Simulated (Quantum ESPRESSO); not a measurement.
# Thickness dependence of 2H-WTe2, part 6 of 8

Wanted: polarisability and band edges of 2H-WTe2, layer by layer.

Quantum ESPRESSO 7.5; plane-wave DFT, PBE, GBRV ultrasoft pseudopotentials.

So far. Step 8 (Bands along a path, 1 layer: no field): Along this path the valence top lies at K and the conduction bottom at K. Step 12 (Bands along a path, 1 layer: spin-orbit coupling): Along this path the valence top lies at K and the conduction bottom at K.

**13. Relaxing cell and ions, 2 layers**

Level of this step: plane-wave DFT, PBE-D3(BJ), GBRV ultrasoft pseudopotentials (Quantum ESPRESSO 7.5).

System of this step: 2H-WTe2, 2 layers, AA' stacking. The cell holds 6 atoms: 4 Te and 2 W. Its edges and angles: a = 3.550 Å, b = 3.550 Å, c = 28.267 Å, α = 90.0°, β = 90.0°, γ = 120.0°. It derives from WTe2. Vacuum lies along c.

n2.relax.in

```
&control
  prefix = 'n2.relax'
  outdir = './out'
  pseudo_dir = './pseudo'
  nstep = 50
  forc_conv_thr = 0.0004
  calculation = 'vc-relax'
  etot_conv_thr = 1e-06
/
&system
  ibrav = 0
  nat = 6
  ntyp = 2
  ecutwfc = 50
  ecutrho = 250
  vdw_corr = 'grimme-d3'
  dftd3_version = 4
  occupations = 'smearing'
  smearing = 'fd'
  degauss = 0.004
/
&electrons
  conv_thr = 1e-09
  mixing_beta = 0.4
  electron_maxstep = 120
  mixing_mode = 'plain'
/
&ions
/
&cell
  cell_dofree = '2Dxy'
  press_conv_thr = 0.3
/
ATOMIC_SPECIES
  Te  127.6000  te_pbe_v1.uspp.F.UPF
  W   183.8400  w_pbe_v1.2.uspp.F.UPF
CELL_PARAMETERS angstrom
  3.55000000000000 0.00000000000000 0.00000000000000
  -1.77500000000000 3.07439018343476 0.00000000000000
  0.00000000000000 0.00000000000000 28.26726368753204
ATOMIC_POSITIONS crystal
  Te  0.333333333333 0.666666666667 0.300701196053
  W   0.000000000000 0.000000000000 0.371164893704
  Te  0.333333333333 0.666666666667 0.441628591354
  Te  0.000000000000 0.000000000000 0.558371408646
  W   0.333333333333 0.666666666667 0.628835106296
  Te  0.000000000000 0.000000000000 0.699298803947
K_POINTS automatic
  12 12 1 0 0 0
```

Launch:

```bash
$ OMP_NUM_THREADS=1 mpirun -n 8 pw.x -nk 8 -in n2.relax.in > n2.relax.out
```

The program printed:

```text
[banner, memory and clock lines left out]
Program PWSCF v.7.5 starts

          URL

     Message from routine setup:
     using ibrav=0 with symmetry is DISCOURAGED, use correct ibrav instead

     G-vector sticks info

     bravais-lattice index     =            0
     lattice parameter (alat)  =       6.7085  a.u.
     unit-cell volume          =    2081.9376 (a.u.)^3
     number of atoms/cell      =            6
     number of atomic types    =            2
     number of electrons       =        52.00
     number of Kohn-Sham states=           31
     kinetic-energy cutoff     =      50.0000  Ry
     charge density cutoff     =     250.0000  Ry
     scf convergence threshold =      1.0E-09
     mixing beta               =       0.4000
     number of iterations used =            8  plain     mixing
     energy convergence thresh.=      1.0E-06
     force convergence thresh. =      4.0E-04
     press convergence thresh. =      3.0E-01
     Exchange-correlation= SLA  PW   PBE  PBE
                           (   1   4   3   4   0   0   0)
     nstep                     =           50

     celldm(1)=   6.708528  celldm(2)=   0.000000  celldm(3)=   0.000000
     celldm(4)=   0.000000  celldm(5)=   0.000000  celldm(6)=   0.000000

     crystal axes: (cart. coord. in units of alat)
               a(1) = (   1.000000   0.000000   0.000000 )
               a(2) = (  -0.500000   0.866025   0.000000 )
               a(3) = (   0.000000   0.000000   7.962609 )

     reciprocal axes: (cart. coord. in units 2 pi/alat)
               b(1) = (  1.000000  0.577350 -0.000000 )
               b(2) = (  0.000000  1.154701  0.000000 )
               b(3) = (  0.000000 -0.000000  0.125587 )

     PseudoPot. # 1 for Te read from file:
     ./pseudo/te_pbe_v1.uspp.F.UPF
     Pseudo is Ultrasoft + core correction, Zval =  6.0
     Generated by new atomic code, or converted to UPF format
     Using radial grid of  891 points,  5 beta functions with:
                l(1) =   0
                l(2) =   0
                l(3) =   1
                l(4) =   1
                l(5) =   2
     Q(r) pseudized with  6 coefficients,  rinner =    1.800   1.800   1.800
                                                       1.800   1.800

     PseudoPot. # 2 for W  read from file:
     ./pseudo/w_pbe_v1.2.uspp.F.UPF
     Pseudo is Ultrasoft + core correction, Zval = 14.0
     Generated by new atomic code, or converted to UPF format
     Using radial grid of  923 points,  8 beta functions with:
                l(1) =   0
                l(2) =   0
                l(3) =   0
                l(4) =   1
                l(5) =   1
                l(6) =   2
                l(7) =   2
                l(8) =   3
     Q(r) pseudized with  6 coefficients,  rinner =    1.350   1.350   1.350
                                                       1.350   1.350   1.350
                                                       1.350

     atomic species   valence    mass     pseudopotential
     Te                6.00   127.60000     Te( 1.00)
     W                14.00   183.84000     W ( 1.00)

     12 Sym. Ops., with inversion, found ( 6 have fractional translation)

   Cartesian axes

     site n.     atom                  positions (alat units)
         1        Te     tau(   1) = (  -0.0000000   0.5773503   2.3943662  )
         2        W      tau(   2) = (   0.0000000   0.0000000   2.9554411  )
         3        Te     tau(   3) = (  -0.0000000   0.5773503   3.5165160  )
         4        Te     tau(   4) = (   0.0000000   0.0000000   4.4460935  )
         5        W      tau(   5) = (  -0.0000000   0.5773503   5.0071684  )
         6        Te     tau(   6) = (   0.0000000   0.0000000   5.5682433  )

     DFT-D3 Dispersion Correction (3-body terms):
       Reference C6 values for interpolation:

         atom   Coordination number   C6
         Te         0.000           851.07
         Te         0.981           850.20
         Te         1.964           837.16
         W          0.000          1628.72
         W          1.929          1086.81
         W         10.915           796.19

       Values used:

         atom   Coordination number  R0_AB[au]  C6      C8
         Te         4.231            3.676    837.16  84978.05
         W          6.949            3.766    796.19 128250.55
         Te         4.477            3.676    837.16  84978.05
         Te         4.477            3.676    837.16  84978.05
         W          6.949            3.766    796.19 128250.55
         Te         4.231            3.676    837.16  84978.05

         Molecular C6 ( Ry / a.u.^6 ) =     29633.25

     number of k points=    19  Fermi-Dirac smearing, width (Ry)=  0.0040
                       cart. coord. in units 2pi/alat
        k(    1) = (   0.0000000   0.0000000   0.0000000), wk =   0.0138889
        k(    2) = (   0.0000000   0.0962250   0.0000000), wk =   0.0833333
        k(    3) = (   0.0000000   0.1924501   0.0000000), wk =   0.0833333
        k(    4) = (   0.0000000   0.2886751   0.0000000), wk =   0.0833333
        k(    5) = (   0.0000000   0.3849002   0.0000000), wk =   0.0833333
        k(    6) = (   0.0000000   0.4811252   0.0000000), wk =   0.0833333
        k(    7) = (   0.0000000  -0.5773503   0.0000000), wk =   0.0416667
        k(    8) = (   0.0833333   0.1443376   0.0000000), wk =   0.0833333
        k(    9) = (   0.0833333   0.2405626   0.0000000), wk =   0.1666667
        k(   10) = (   0.0833333   0.3367877   0.0000000), wk =   0.1666667
        k(   11) = (   0.0833333   0.4330127   0.0000000), wk =   0.1666667
        k(   12) = (   0.0833333   0.5292377   0.0000000), wk =   0.1666667
        k(   13) = (   0.1666667   0.2886751   0.0000000), wk =   0.0833333
        k(   14) = (   0.1666667   0.3849002   0.0000000), wk =   0.1666667
        k(   15) = (   0.1666667   0.4811252   0.0000000), wk =   0.1666667
        k(   16) = (   0.1666667   0.5773503   0.0000000), wk =   0.0833333
        k(   17) = (   0.2500000   0.4330127   0.0000000), wk =   0.0833333
        k(   18) = (   0.2500000   0.5292377   0.0000000), wk =   0.1666667
        k(   19) = (   0.3333333   0.5773503   0.0000000), wk =   0.0277778

     Dense  grid:   138917 G-vectors     FFT dimensions: (  36,  36, 270)

     Smooth grid:    99169 G-vectors     FFT dimensions: (  36,  36, 243)

     Initial potential from superposition of free atoms

     starting charge      51.7985, renormalised to      52.0000

     negative rho (up, down):  1.257E-01 0.000E+00
     Starting wfcs are   42 randomized atomic wfcs

[...]
-0.6057  -0.2326   0.9534   1.0089   1.0929   1.5399   1.6195   1.6739
     1.8272   1.9262   4.2552   4.5828   4.9072   5.1177   5.1185

          k = 0.0000 0.3876 0.0000 ( 12437 PWs)   bands (ev):

   -71.1963 -71.1963 -35.4378 -35.4378 -35.4043 -35.4043 -35.3772 -35.3771
    -9.0371  -8.8677  -8.3847  -8.1887  -2.3004  -2.0560  -1.7362  -1.2805
    -1.1682  -0.8933   0.5990   0.6617   0.8143   1.2149   1.5497   1.6907
     1.9280   2.0301   4.2790   4.5742   4.6463   4.7944   5.4215

          k = 0.0000 0.4846 0.0000 ( 12393 PWs)   bands (ev):

   -71.1956 -71.1956 -35.4571 -35.4570 -35.4005 -35.4005 -35.3819 -35.3818
    -8.4966  -8.3624  -8.0416  -7.9141  -3.0358  -2.8501  -2.0094  -1.8716
    -1.2056  -0.7402   0.3678   0.4348   0.7480   0.9995   1.5722   1.7263
     2.1244   2.2836   4.5540   4.5831   4.6523   4.7358   5.7265

          k =-0.0000-0.5815 0.0000 ( 12386 PWs)   bands (ev):

   -71.1954 -71.1954 -35.4641 -35.4641 -35.3991 -35.3991 -35.3836 -35.3836
    -8.2466  -8.1468  -7.8918  -7.8130  -3.3715  -3.1892  -2.2266  -2.1295
    -1.1089  -0.6783   0.2880   0.3564   0.7831   0.8969   1.7152   1.7910
     2.1847   2.3702   4.5950   4.6263   4.7560   4.9630   5.5583

          k = 0.0839 0.1454 0.0000 ( 12483 PWs)   bands (ev):

   -71.1983 -71.1983 -35.4159 -35.4159 -35.3781 -35.3781 -35.3631 -35.3631
   -10.1736  -9.9838  -9.1544  -8.8713  -3.0176  -2.2719  -0.1329   0.2174
     0.2451   0.7624   1.2073   1.2211   1.3434   1.3935   1.7779   1.9869
     2.0944   2.5768   4.9494   5.0936   5.1262   5.3049   5.4234

          k = 0.0839 0.2423 0.0000 ( 12486 PWs)   bands (ev):

   -71.1975 -71.1975 -35.4114 -35.4114 -35.4003 -35.4003 -35.3696 -35.3696
    -9.7893  -9.6023  -8.8895  -8.6309  -2.6034  -1.8744  -0.5923  -0.5268
    -0.3685   0.1776   0.7214   0.8377   1.3664   1.3855   1.6164   1.8700
     2.0187   2.1851   4.3233   4.6366   4.8776   4.9629   5.1218

          k = 0.0839 0.3392 0.0000 ( 12450 PWs)   bands (ev):

   -71.1966 -71.1966 -35.4258 -35.4257 -35.4062 -35.4062 -35.3772 -35.3772
    -9.2660  -9.0885  -8.5347  -8.3162  -2.1615  -1.6571  -1.4982  -1.1914
    -0.8607  -0.6510   0.2815   0.4925   1.2332   1.2839   1.3367   1.5370
     2.0696   2.1130   4.0588   4.4103   4.7174   4.8702   5.0932

          k = 0.0839 0.4361 0.0000 ( 12426 PWs)   bands (ev):

   -71.1958 -71.1958 -35.4476 -35.4476 -35.4017 -35.4017 -35.3837 -35.3837
    -8.6958  -8.5436  -8.1623  -8.0032  -2.6140  -2.4331  -1.7719  -1.5735
    -1.2406  -0.8077   0.1373   0.2925   0.9590   1.1058   1.1544   1.2658
     2.1997   2.2766   4.1869   4.5180   4.6964   4.8042   5.4221

          k = 0.0839 0.5330 0.0000 ( 12393 PWs)   bands (ev):

   -71.1954 -71.1954 -35.4602 -35.4602 -35.3991 -35.3991 -35.3875 -35.3875
    -8.2692  -8.1618  -7.8997  -7.8094  -3.1991  -3.0219  -2.1294  -2.0501
    -1.1010  -0.6761   0.1299   0.1820   0.8073   0.9756   1.1640   1.2780
     2.2545   2.4289   4.5137   4.6285   4.7672   4.9298   5.7361

          k = 0.1679 0.2907 0.0000 ( 12459 PWs)   bands (ev):

   -71.1967 -71.1967 -35.4196 -35.4196 -35.4069 -35.4069 -35.3789 -35.3789
    -9.3460  -9.1662  -8.5873  -8.3613  -2.1718  -1.5007  -1.2376  -1.1860
    -0.6087  -0.3580  -0.0709   0.2653   1.0184   1.0292   1.5901   1.7290
     2.1398   2.2129   3.9074   4.3240   4.6818   4.8247   4.8837

          k = 0.1679 0.3876 0.0000 ( 12420 PWs)   bands (ev):

   -71.1959 -71.1959 -35.4379 -35.4379 -35.4024 -35.4024 -35.3892 -35.3891
    -8.8099  -8.6492  -8.2306  -8.0542  -2.1523  -2.0254  -1.5467  -1.2616
    -1.1221  -0.8896  -0.3152   0.0331   0.4955   0.5596   1.3172   1.3781
     2.2497   2.3174   3.9001   4.3619   4.7299   4.8563   4.9145

          k = 0.1679 0.4846 0.0000 ( 12392 PWs)   bands (ev):

   -71.1954 -71.1954 -35.4508 -35.4508 -35.3991 -35.3991 -35.3970 -35.3970
    -8.3118  -8.1916  -7.9140  -7.8042  -2.7593  -2.6159  -1.8822  -1.8505
    -1.0851  -0.7065  -0.2983  -0.0974   0.2214   0.3723   0.9561   1.1015
     2.3116   2.4495   4.2602   4.6119   4.7724   4.8895   5.0295

          k = 0.1679 0.5815 0.0000 ( 12382 PWs)   bands (ev):

   -71.1952 -71.1952 -35.4555 -35.4555 -35.3999 -35.3999 -35.3979 -35.3979
    -8.0843  -8.0033  -7.7767  -7.7143  -3.0292  -2.8731  -2.0937  -2.0913
    -1.0188  -0.6720  -0.2313  -0.1938   0.2266   0.3551   0.8020   0.9845
     2.3654   2.5717   4.4183   4.4749   4.8936   5.1096   5.1562

          k = 0.2518 0.4361 0.0000 ( 12392 PWs)   bands (ev):

   -71.1954 -71.1954 -35.4446 -35.4446 -35.4033 -35.4033 -35.3991 -35.3991
    -8.3319  -8.2064  -7.9207  -7.8023  -2.3971  -2.3937  -1.7484  -1.6509
    -1.0830  -0.8052  -0.5142  -0.2947  -0.2789  -0.0374   1.0347   1.1545
     2.3374   2.4454   4.1331   4.5752   4.6704   4.8587   4.8690

          k = 0.2518 0.5330 0.0000 ( 12375 PWs)   bands (ev):

   -71.1950 -71.1950 -35.4460 -35.4460 -35.4139 -35.4139 -35.3972 -35.3972
    -7.9891  -7.9206  -7.7082  -7.6541  -2.6175  -2.5302  -2.0637  -1.9627
    -1.0313  -0.9573  -0.7625  -0.5854  -0.2983  -0.1528   0.8290   0.9536
     2.5072   2.6821   4.1766   4.2401   4.5266   5.1375   5.1754

          k = 0.3357 0.5815 0.0000 ( 12408 PWs)   bands (ev):

   -71.1949 -71.1949 -35.4381 -35.4381 -35.4263 -35.4263 -35.3965 -35.3965
    -7.8392  -7.8392  -7.6131  -7.6131  -2.3591  -2.3591  -2.1532  -1.9972
    -1.4807  -1.2943  -0.8131  -0.8131  -0.2702  -0.2702   0.8319   0.8319
     2.6876   2.8744   3.9571   3.9571   4.3698   5.0534   5.5544

     the Fermi energy is     3.3485 ev

!    total energy              =    -424.48322976 Ry
     estimated scf accuracy    <          1.6E-11 Ry
     smearing contrib. (-TS)   =      -0.00000095 Ry
     internal energy E=F+TS    =    -424.48322881 Ry

     The total energy is F=E-TS. E is the sum of the following terms:
     one-electron contribution =   -2507.65888985 Ry
     hartree contribution      =    1259.10687572 Ry
     xc contribution           =    -140.41651693 Ry
     ewald contribution        =     964.67912044 Ry
     DFT-D3 Dispersion         =      -0.19381819 Ry

     convergence has been achieved in  14 iterations

     negative rho (up, down):  1.343E-01 0.000E+00

     Forces acting on atoms (cartesian axes, Ry/au):

     atom    1 type  1   force =    -0.00000000   -0.00000000   -0.00412778
     atom    2 type  2   force =     0.00000000    0.00000000    0.00177684
     atom    3 type  1   force =     0.00000000   -0.00000000    0.00217271
     atom    4 type  1   force =    -0.00000000    0.00000000   -0.00217271
     atom    5 type  2   force =    -0.00000000    0.00000000   -0.00177684
     atom    6 type  1   force =     0.00000000    0.00000000    0.00412778

     Total force =     0.007059     Total SCF correction =     0.000023

     Computing stress (Cartesian axis) and pressure

     negative rho (up, down):  1.343E-01 0.000E+00
          total   stress  (Ry/bohr**3)                   (kbar)     P=        1.08
   0.00000226  -0.00000000   0.00000000            0.33       -0.00        0.00
  -0.00000000   0.00000226   0.00000000           -0.00        0.33        0.00
  -0.00000000  -0.00000000   0.00001741           -0.00       -0.00        2.56

     Energy error            =      2.7E-04 Ry
     Gradient error          =      4.1E-03 Ry/Bohr
     Cell gradient error     =      3.3E-01 kbar

     number of scf cycles    =  19
     number of bfgs steps    =  18

     enthalpy           old  =    -424.4829568454 Ry
     enthalpy           new  =    -424.4832297580 Ry

     CASE: enthalpy          _new < enthalpy          _old

     new trust radius        =       0.0181819720 bohr
     new conv_thr            =       0.0000000001 Ry

     new unit-cell volume =   2051.34261 a.u.^3 (   303.97761 Ang^3 )
     density =      4.79669 g/cm^3

CELL_PARAMETERS (angstrom)
   3.523819047  -0.000000000   0.000000000
  -1.761909523   3.051716813   0.000000000
   0.000000000   0.000000000  28.267263688

ATOMIC_POSITIONS (crystal)
Te               0.3333333333        0.6666666667        0.3134579628
W                0.0000000000        0.0000000000        0.37786
```

The job ended after 20 min (8 MPI ranks of Arm Neoverse V1, shared host; peak memory 2.3 GiB).

Step by step (22 of 24):

```
step  energy less that of the first step (eV)  largest force (eV/Å)  volume (Å³)
   1                                   0.0000                2.0193       308.51
   2                                  -0.3557                1.5418       304.74
   3                                  -0.6159                0.9400       300.99
   4                                  -0.7290                0.1219       296.51
   5                                  -0.7355                0.1122       297.81
   6                                  -0.7388                0.1379       298.77
   8                                  -0.7465                0.1000       301.43
   9                                  -0.7486                0.0464       303.24
  10                                  -0.7489                0.0533       303.35
  11                                  -0.7493                0.0587       303.43
  12                                  -0.7499                0.0645       303.50
  13                                  -0.7510                0.0706       303.58
  14                                  -0.7527                0.0774       303.66
  15                                  -0.7551                0.0847       303.77
  16                                  -0.7588                0.0917       303.89
  17                                  -0.7637                0.0962       304.02
  19                                  -0.7734                0.1061       304.16
  20                                  -0.7739                0.0816       303.98
  21                                  -0.7746                0.0165       303.49
  22                                  -0.7747                0.0029       303.41
  23                                  -0.7747                0.0005       303.42
  24                                  -0.7728                0.0004       303.42
```

```
cell as run  before  after  change
      a (Å)   3.550  3.521  -0.8 %
      b (Å)   3.550  3.521  -0.8 %
```

The atoms that moved most (Å, along periodic axes as changes of fractional coordinates times the final cell, across vacuum about the mean position):

```
atom     dx     dy      dz  length
 Te6  0.000  0.000  -0.352   0.352
 Te1  0.000  0.000   0.352   0.352
  W5  0.000  0.000  -0.188   0.188
  W2  0.000  0.000   0.188   0.188
 Te3  0.000  0.000   0.026   0.026
 Te4  0.000  0.000  -0.026   0.026
```

 The last row is no step: it is a fresh SCF in the final cell with a new plane-wave basis, +2 meV from the row before.

Read from the output:

| Property | Result |
| --- | --- |
| free energy | -5775.3879 eV |
| Fermi energy | 3.366 eV |

[end of part 6 of 8]

[Logs are printed without paths, hosts, clocks, repeated set-up lines and the standing remarks that a program may print on its own settings, such as how far it seeks lower states.]

[Hosts, paths, dates, database ids (printed as entryN), source tags and the programs' standing remarks are cut or masked in the printed files.]

[Maps of the electrostatic potential energy from the unnamed code leave out the sawtooth potential of an applied field or a dipole correction, so their vacuum need not be flat; planar profiles and work functions include it.]
